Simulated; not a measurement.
# Zr2NF2 monolayer: phonon inputs changed, part 2 of 2

Aim: a phonon run on Zr2NF2 monolayer at the usual settings, then tests of other inputs against it.

DFT PBE, scalar-relativistic, plane waves, PAW; PAW set soft_1.

So far, highest frequency on the path or at a solved wavevector (cm⁻¹): step 3 (response at finite wavevector) 603.

## (5) Test: a typed displacement of 0.01 Å

The change under test: a typed displacement of 0.01 Å. A short step drowns in force noise and a long one picks up anharmonic terms. Against the base run the input also has finite displacements, to which this key belongs, in place of linear response, in the unit cell.

This step: DFT PBE, scalar-relativistic, plane waves, PAW; PAW set soft_1.

The input, input.yaml:

```yaml
crystal:
  lattice:
    - [3.2996674102, 0.0, 0.0]
    - [-1.6498337051, 2.8575958013, 0.0]
    - [0.0, 0.0, 33.2]
  atoms:
    - { symbol: "N", position: [0.0, 0.0, 0.3012048193] }
    - { symbol: Zr, position: [0.3333333333, 0.6666666667, 0.336144267] }
    - { symbol: Zr, position: [0.6666666667, 0.3333333333, 0.2662653715] }
    - { symbol: F, position: [0.6666666667, 0.3333333333, 0.3760916039] }
    - { symbol: F, position: [0.3333333333, 0.6666666667, 0.2263180347] }
  periodic: [true, true, false]
kpoints:
  mp_grid: { grid: [12, 12, 1] }
hamiltonian:
  xc: pbe
  pseudopotentials: { kind: paw, paw: { folder: soft_1 } }
scf:
  occupations: { method: methfessel_paxton, width: 0.2 }
output:
  eigenvalues: true
phonons:
  method: fd
  supercell: [1, 1, 1]
  amplitude: 0.01
```

Run with:

```bash
$ dft run input.yaml --threads 4 --pin off --max-ram 16384MiB --backend cpu --events-out ev --progress --plain --runs-dir out
```

Numbers of over 12 decimals in the logs are rounded to 6 here.

Log:

```text
[...]
Crystal: 5 atoms, lattice volume = 313.047 Å³
Basis set: ecut = 420 eV, 6243 PW (Γ), exchange–correlation on 48×48×450 points (8 copies of the dense FFT grid, shifted against one another)
Bands: 27, of which v1, the nominal top of the filled ones, is band 22 counted from 1 (21 counted from 0)
Symmetry: 12 space group operations
k-points: 19 of 144
[...]
SCF iter   1: F=—  HF=-10379.375521 eV  |F-HF|=—  |Δ(HF+E_count)|=         —  Δρ=5.65e-2  dr2=1.57e1  ethr=3.10e-3  ⟨swp⟩=11.4  Hψ=3774  notcnv=0
[...]
SCF iter  10: F=-10375.236531 eV  HF=-10375.236531 eV  |F-HF|=1.41e-8  |Δ(HF+E_count)|=   2.90e-8  S|Δr|=    0.00e0  Δρ=5.43e-7  dr2=6.55e-10  ethr=2.33e-12  ⟨swp⟩=20.5  Hψ=4862  notcnv=0
SCF 1 converged in 10 iterations: F = -10375.236531 eV  dr2 = 6.55e-10
[...]
Symmetry: 2 space group operations
k-points: 43 of 144 (time reversal used)
[...]
iter 1 solved again at ethr=9.38e-7 eV; its pass at ethr=3.10e-3 eV (dr2=4.03e-4 eV) is discarded
[...]
SCF iter   7: F=-10375.235661 eV  HF=-10375.235661 eV  |F-HF|=2.02e-10  |Δ(HF+E_count)|=   5.39e-9  S|Δr|=    0.00e0  Δρ=1.12e-7  dr2=2.14e-11  ethr=1.00e-12  ⟨swp⟩=6.1  Hψ=6600  notcnv=0
SCF 2 converged in 7 iterations: F = -10375.235661 eV  dr2 = 2.14e-11
Symmetry: 6 space group operations
k-points: 19 of 144 (time reversal used)
[...]
SCF iter   7: F=-10375.235984 eV  HF=-10375.235984 eV  |F-HF|=6.11e-10  |Δ(HF+E_count)|=   1.78e-8  S|Δr|=    0.00e0  Δρ=1.36e-7  dr2=4.10e-11  ethr=1.00e-12  ⟨swp⟩=9.1  Hψ=3072  notcnv=0
SCF 3 converged in 7 iterations: F = -10375.235984 eV  dr2 = 4.10e-11
[...]
SCF iter   5: F=-10375.235984 eV  HF=-10375.235984 eV  |F-HF|=5.00e-10  |Δ(HF+E_count)|=   3.57e-9  S|Δr|=    0.00e0  Δρ=9.90e-8  dr2=1.92e-11  ethr=1.00e-12  ⟨swp⟩=8.1  Hψ=2878  notcnv=0
SCF 4 converged in 5 iterations: F = -10375.235984 eV  dr2 = 1.92e-11
[...]
SCF iter   7: F=-10375.236261 eV  HF=-10375.236261 eV  |F-HF|=8.62e-10  |Δ(HF+E_count)|=   1.09e-8  S|Δr|=    0.00e0  Δρ=1.91e-7  dr2=8.13e-11  ethr=1.00e-12  ⟨swp⟩=6.6  Hψ=7663  notcnv=0
SCF 5 converged in 7 iterations: F = -10375.236261 eV  dr2 = 8.13e-11
[...]
SCF iter   5: F=-10375.236268 eV  HF=-10375.236268 eV  |F-HF|=1.58e-10  |Δ(HF+E_count)|=   1.62e-9  S|Δr|=    0.00e0  Δρ=6.04e-8  dr2=1.83e-11  ethr=1.00e-12  ⟨swp⟩=7.7  Hψ=6071  notcnv=0
SCF 6 converged in 5 iterations: F = -10375.236268 eV  dr2 = 1.83e-11
[...]
SCF iter   8: F=-10375.235767 eV  HF=-10375.235767 eV  |F-HF|=3.64e-10  |Δ(HF+E_count)|=   1.50e-9  S|Δr|=    0.00e0  Δρ=9.76e-8  dr2=2.66e-11  ethr=1.00e-12  ⟨swp⟩=7.9  Hψ=6108  notcnv=0
SCF 7 converged in 8 iterations: F = -10375.235767 eV  dr2 = 2.66e-11
[...]
SCF iter   5: F=-10375.235756 eV  HF=-10375.235756 eV  |F-HF|=4.66e-10  |Δ(HF+E_count)|=   3.98e-9  S|Δr|=    0.00e0  Δρ=1.15e-7  dr2=4.66e-11  ethr=1.00e-12  ⟨swp⟩=8.2  Hψ=6229  notcnv=0
SCF 8 converged in 5 iterations: F = -10375.235756 eV  dr2 = 4.66e-11
SCF converged after 10 iterations
[...]
Free energy (F): -10375.236531 eV
[...]
Internal energy: -10375.231115 eV  (E = F + TS)
E sigma→0 (E₀):  -10375.235177 eV
Entropy (-TS):   -0.005416 eV (-1.083 meV/atom)
Fermi energy:    -3.581731 eV
[...]
--- Forces (eV/Å), atoms counted from 1 ---
  atom   1  N      0.00000000     0.00000000     0.00000000
  atom   2  Zr     0.00000000     0.00000000     0.00002846
  atom   3  Zr     0.00000000    -0.00000000    -0.00002846
  atom   4  F     -0.00000000    -0.00000000    -0.00001591
  atom   5  F      0.00000000     0.00000000     0.00001591
  max |Σ_I F_I| component: 1.39e-17 eV/Å
--- Band table (eV; the first three rows and the last of 19) ---
  k-point 0: bands = [... 18 lower, -8.9374, -8.9374, -4.1660, -4.1660, -3.2776, -2.4232, -2.3744, -1.3285, ... 1 higher]
  k-point 1: bands = [... 18 lower, -9.0556, -8.9602, -4.4185, -4.0281, -3.2914, -2.1999, -2.1248, -1.7840, ... 1 higher]
  k-point 2: bands = [... 18 lower, -9.1642, -8.9996, -4.9296, -3.6336, -3.3014, -2.1027, -1.8293, -1.5337, ... 1 higher]
  k-point 18: bands = [... 18 lower, -9.3760, -8.9459, -3.7609, -3.6399, -3.6399, -1.3621, -0.8137, -0.8137, ... 1 higher]
--- Phonons: 7 displaced members + reference (amplitude 0.01 Å, Σ member SCF iterations 44) ---
  symmetry images taken by strict's conditions (phonons.symmetry_images: auto; settled by no image being taken that strict refuses)
  ASR residual: 1.191e-3 → 0.000e0 eV/Å²; symmetrization residual: 7.738e-4 eV/Å²
  largest component of a force at the reference: 2.8e-5 eV/Å
  ASR residual per site (eV/Å²): 1.19e-3 5.40e-4 5.40e-4 1.78e-4 1.78e-4
[...]
zero-point energy: 0.272245 eV/cell   skipped modes (ω ≤ 0): 3   left out of the sums: 4.54e-4 of the cell's modes: C_V's classical limit lies that fraction below 3 k_B per atom; for a crystal, a wire or a layer, F and S can be off by more, and a phonons.interpolated_qmesh denser along its periods is the remedy for the sampling
```

It took 35 s on 4 threads of Arm Neoverse V2, shared host; peak memory 0.77 GiB.

This step gave:

```yaml
sum_rule_residual_before_enforcement: 0.001191 eV/Å²
```

Patterns of degenerate modes are one choice out of their space. The modes at Γ (shares of kinetic energy by element, %):

```tsv
mode	frequency (cm⁻¹)	symmetry	N %	Zr %	F %
1	0.0	acoustic	6	78	16
2	0.0	acoustic	6	78	16
3	0.0	acoustic	6	78	16
4	156.3	Eg	0	76	24
5	156.3	Eg	0	76	24
6	231.9	A1g	0	65	35
7	236.0	Eg	0	24	76
8	236.0	Eg	0	24	76
9	240.2	Eu	1	15	84
10	240.2	Eu	1	15	84
11	388.5	A2u	9	10	80
12	424.2	A1g	0	35	65
13	484.1	A2u	85	12	4
14	602.5	Eu	93	7	0
15	602.5	Eu	93	7	0
```

With finite displacements and a typed displacement of 0.01 Å in place of linear response, the modes at Γ move by up to 0.1 cm⁻¹.

## (6) Test: shifted k mesh

The change under test: shifted k mesh. A shifted mesh samples other points and can lower the symmetry. Against the base run the input also has a 2×2×1 q mesh.

input.yaml, as its differences from that of step 5:

```diff
@@ -13,3 +13,3 @@
 kpoints:
-  mp_grid: { grid: [12, 12, 1] }
+  mp_grid: { grid: [12, 12, 1], shift: [0.5, 0.5, 0.5] }
 hamiltonian:
@@ -22,4 +22,11 @@
 phonons:
-  method: fd
-  supercell: [1, 1, 1]
-  amplitude: 0.01
+  method: dfpt
+  qmesh: [2, 2, 1]
+  temperatures: { t_max: 1000, t_step: 50 }
+  qpath:
+    path:
+      - [0.0, 0.0, 0.0]
+      - [0.5, 0.0, 0.0]
+      - [0.33333333, 0.33333333, 0.0]
+      - [0.0, 0.0, 0.0]
+    npoints: 10
```

Log:

```text
[...]
Crystal: 5 atoms, lattice volume = 313.047 Å³
Basis set: ecut = 420 eV, 6243 PW (Γ), exchange–correlation on 48×48×450 points (8 copies of the dense FFT grid, shifted against one another)
Bands: 27, of which v1, the nominal top of the filled ones, is band 22 counted from 1 (21 counted from 0)
Symmetry: 4 space group operations
k-points: 42 of 144 (irreducible under 2 space group operations, time reversal used)
[...]
SCF iter   1: F=—  HF=-10379.386281 eV  |F-HF|=—  |Δ(HF+E_count)|=         —  Δρ=5.64e-2  dr2=1.57e1  ethr=3.10e-3  ⟨swp⟩=11.1  Hψ=8342  notcnv=0
[...]
SCF iter   2: F=—  HF=-10381.676494 eV  |F-HF|=—  |Δ(HF+E_count)|=    2.29e0  S|Δr|=    0.00e0  Δρ=9.25e-2  dr2=2.90e1  ethr=3.10e-3  ⟨swp⟩=9.9  Hψ=12685  notcnv=0
automatic band count: the SCF goes on with 32 bands, as 27 were too few: they end inside the smearing window of the response
SCF iter   3: F=—  HF=-10375.541567 eV  |F-HF|=—  |Δ(HF+E_count)|=    6.13e0  S|Δr|=    0.00e0  Δρ=2.46e-2  dr2=1.40e0  ethr=3.10e-3  ⟨swp⟩=5.8  Hψ=4499  notcnv=0  defer=126
[...]
SCF iter  14: F=-10375.252995 eV  HF=-10375.252995 eV  |F-HF|=1.42e-10  |Δ(HF+E_count)|=  1.20e-10  S|Δr|=    0.00e0  Δρ=2.21e-8  dr2=1.11e-12  ethr=1.00e-12  ⟨swp⟩=31.0  Hψ=14340  notcnv=0
SCF 1 converged in 14 iterations: F = -10375.252995 eV  dr2 = 1.11e-12
[...]
WARN: eigensolver did not converge (k=16): 1 band(s) unlocked after 3 eigensolves, warm-restarted (20 sweeps on the last) at ethr=1.13e-12 eV (storage-precision floor; scheduled 1.00e-12 eV) (lowest unlocked band 31, counted from 0; max residual 1.32e-5 eV among the unlocked bands, 1.32e-5 eV over every band; other slots of this pass that fall short are told together in one closing line; warning suppressed until the next SCF loop or pass starts)
[...]
SCF converged after 14 iterations
[...]
Free energy (F): -10375.252995 eV
[...]
Internal energy: -10375.256160 eV  (E = F + TS)
E sigma→0 (E₀):  -10375.253786 eV
Entropy (-TS):   0.003165 eV (0.633 meV/atom)
Fermi energy:    -3.580732 eV
Step filling:    the computed levels leave a gap of 0.0203 eV = 0.1 smearing widths at the electron count; against every level under it full and every level over it empty, smearing changes F+E_penalty+E_count by -0.345 meV and its σ→0 estimate by -1.137 meV
[...]
--- Band table (eV; the first three rows and the last of 42) ---
  k-point 0: bands = [... 18 lower, -9.0294, -8.9586, -4.3550, -4.0777, -3.2855, -2.2401, -2.1914, -1.7207 (-1.7207°), ... 6 higher]
  k-point 1: bands = [... 18 lower, -9.1781, -9.0056, -4.7811, -3.8603, -3.2140, -2.0605, -1.8851, -1.6447, ... 6 higher]
  k-point 2: bands = [... 18 lower, -9.1328, -9.0251, -5.3006, -3.5650, -2.8814, -2.0113, -1.6814, -1.1977, ... 6 higher]
  k-point 41: bands = [... 18 lower, -8.8756, -8.8633, -6.2804, -1.9942, -1.7036, -1.4621, -0.9957, -0.1206, ... 6 higher]
  ° read free of the cell's end (the report's vacuum.weakly_bound_levels)
[...]
ASR residual: 1.638e-5 → 0.000e0 eV/Å²; symmetrization residual: 4.348e-6 eV/Å²
[...]
The mean over the crystal's operations that its state keeps, some of which do not keep the k mesh, moved the zone centre's force constants by up to 1.680e-1 eV/Å²
  ASR residual per site (eV/Å²): 1.30e-5 1.20e-5 1.06e-5 1.64e-5 1.46e-5
[...]
--- Phonons (arbitrary-q DFPT): 3 irreducible q on the 2×2×1 mesh ---
[...]
interpolated dispersion: 31 rows × 15 modes
[...]
```

Elapsed: 9.1 min, on 4 threads; peak memory 2 GiB.

This step gave:

```
sum-rule residual before enforcement                       : 1.64e-5 eV/Å²
lowest frequency on the path                               : 0 cm⁻¹
highest frequency on the path or at a solved wavevector    : 605.1 cm⁻¹
mean frequency                                             : 281.7 cm⁻¹
highest optical mode at the zone centre (no LO-TO term)    : 605.1 cm⁻¹
lowest optical zone-centre mode                            : 157.9 cm⁻¹
lowest mode on the q mesh (acoustic modes at Γ apart)      : 141.1 cm⁻¹
zero-point energy per atom                                 : 52.36 meV
heat capacity at 300 K                                     : 20.98 J/(mol atoms K)
vibrational entropy at 300 K                               : 23.50 J/(mol atoms K)
edges of the widest gap between branches, on path and mesh : 255.9, 327.3 cm⁻¹
```

Frequencies (cm⁻¹) solved at each irreducible wavevector; negative means imaginary. Frequencies by wavevector, by row:

```tsv
q in reciprocal lattice units	star	mode 1	mode 2	mode 3	mode 4	mode 13	mode 14	mode 15
0 0 0	1	0	0	0	157.9	488.4	605.1	605.1
0 -0.5 0	2	141.1	144.6	151.1	176.9	483	562.6	592.6
-0.5 -0.5 0	1	141.1	144.6	151.1	176.9	483	562.6	592.6
```

Patterns of degenerate modes are one choice out of their space. The modes at Γ (shares of kinetic energy by element, %):

```tsv
mode	frequency (cm⁻¹)	symmetry	N %	Zr %	F %
1	0.0	acoustic	6	78	16
2	0.0	acoustic	6	78	16
3	0.0	acoustic	6	78	16
4	157.9	Eg	0	73	27
5	157.9	Eg	0	73	27
6	230.4	A1g	0	65	35
7	240.5	Eu	1	15	84
8	240.5	Eu	1	15	84
9	245.0	Eg	0	27	73
10	245.0	Eg	0	27	73
11	393.1	A2u	7	11	81
12	424.5	A1g	0	35	65
13	488.4	A2u	87	11	2
14	605.1	Eu	93	7	0
15	605.1	Eu	93	7	0
```

With shifted k mesh the modes at Γ move by up to 9.0 cm⁻¹.

## (7) What came out

| Quantity | Value |
| --- | --- |
| highest optical mode at the zone centre (no LO-TO term), base | 603 cm⁻¹ |
| lowest optical zone-centre mode, base | 156 cm⁻¹ |
| highest optical mode at the zone centre (no LO-TO term), a typed displacement of 0.01 Å | 603 cm⁻¹ |
| lowest optical zone-centre mode, a typed displacement of 0.01 Å | 156 cm⁻¹ |
| highest optical mode at the zone centre (no LO-TO term), shifted k mesh | 605 cm⁻¹ |
| lowest optical zone-centre mode, shifted k mesh | 158 cm⁻¹ |

What this shows: Of the tests that ran, the largest move (9.0 cm⁻¹) comes with shifted k mesh. With a key typed from memory the run was refused at the start: a misspelt key. With finite displacements and a typed displacement of 0.01 Å in place of linear response, the modes at Γ move by up to 0.1 cm⁻¹. With shifted k mesh the modes at Γ move by up to 9.0 cm⁻¹. With no gap, or one that is small against the smearing, the frequencies hang on the k mesh and the smearing, most of all near Kohn anomalies. The phonon runs are without spin polarisation, although the cell has an odd electron count. In a sheet or slab the interpolated bending branch near Γ is rough, since the rotational sum rule isn't imposed. The starting cell was built on a prototype and not taken from a measurement. These are harmonic frequencies at zero temperature: anharmonic shifts, linewidths and thermal expansion are left out.

[Logs are printed without paths, hosts, clocks, repeated set-up lines and the standing remarks that a program may print on its own settings, such as how far it seeks lower states.]

[Hosts, paths, dates, database ids (printed as entryN), source tags and the programs' standing remarks are cut or masked in the printed files.]
